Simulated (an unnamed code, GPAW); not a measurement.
# methylbenzenedithiol between two Cu chains: current against bias, fitted and tested on a withheld row

System: methylbenzenedithiol between two Cu chains, 12 Cu, 2 S, 7 C and 6 H in the cell. Cell as run: a = 16.518, b = 11.330, c = 33.247 Å, angles 90.0, 90.0, 90.0°, 27 atoms.

Method: unnamed-code plane waves; relaxation of the junction with the lead ends held; PAW set soft_1; GPAW LCAO, PAW setups; Landauer transmission from Green's functions with principal layers (ASE), zero bias (GPAW 26.7.0). Settings shared by all rows: DZP basis, PBE, grid spacing 0.2 Å, smearing width 0.1 eV, energies (-2, 2, 0.025) eV, broadening 0.0001 eV, 1×1×3 SCF mesh, 16 k-points along the leads, period 6.9 Å, temperature 300 K. Semilocal functionals put molecular levels too near the Fermi level, so such conductances usually come out too high, and chain electrodes have a sharper density of states than real ones. The currents use the zero-bias T(E) throughout, which holds only while the bias is small against the distance to the nearest feature.

Current through one cell, from the zero-bias transmission. not self-consistent under bias; the bias window is split evenly.

Results; the value marked ? is withheld:

```csv
bias (V),current (μA)
0.1,6.72
0.2,13.09
0.5,28.23
1,42.03
1.5,?
2,66.70
```

**Question.** What current should the row at bias = 1.5 V hold? Fit a suitable law to the other rows.

**Law.** With a transmission fixed at zero bias and a window split evenly, the current is odd in the bias: the first term is the conductance and the next ones follow the change of the transmission across the window. In symbols, I = c1 V + c3 V³ + c5 V⁵, with current in μA.

**Fit.** Least squares on 5 rows gives c1 = 63.5893, c3 = -26.3051 and c5 = 4.6864.

```csv
bias (V),computed,fit,computed − fit
0.1,6.72,6.333,0.387
0.2,13.09,12.509,0.581
0.5,28.23,28.653,-0.423
1,42.03,41.971,0.059
2,66.70,66.703,-0.003
```

In this fit the linear term is a conductance of 0.821 G₀ (G₀ = 77.48 μS).

**Prediction.** At bias = 1.5 V the law predicts 42.192 μA. The computed value is 55.05 μA, 12.858 above the prediction (30.5 % of it). The row lies between fitted rows, so this is an interpolation. The miss is 35 times the rms residual of the fit, 0.366.

So the prediction fails: the law follows the fitted rows but not this one.

Measured cost: 2.6 min on 1 thread of Arm Neoverse V1, shared host (GPAW, transmission, PBE, LCAO, Cu12H6C7S2, 27 atoms, k-mesh 1×1×3, basis dzp, transverse mesh 1×1).

[Logs are printed without paths, hosts, clocks, repeated set-up lines and the standing remarks that a program may print on its own settings, such as how far it seeks lower states.]

[Hosts, paths, dates, database ids (printed as entryN), source tags and the programs' standing remarks are cut or masked in the printed files.]
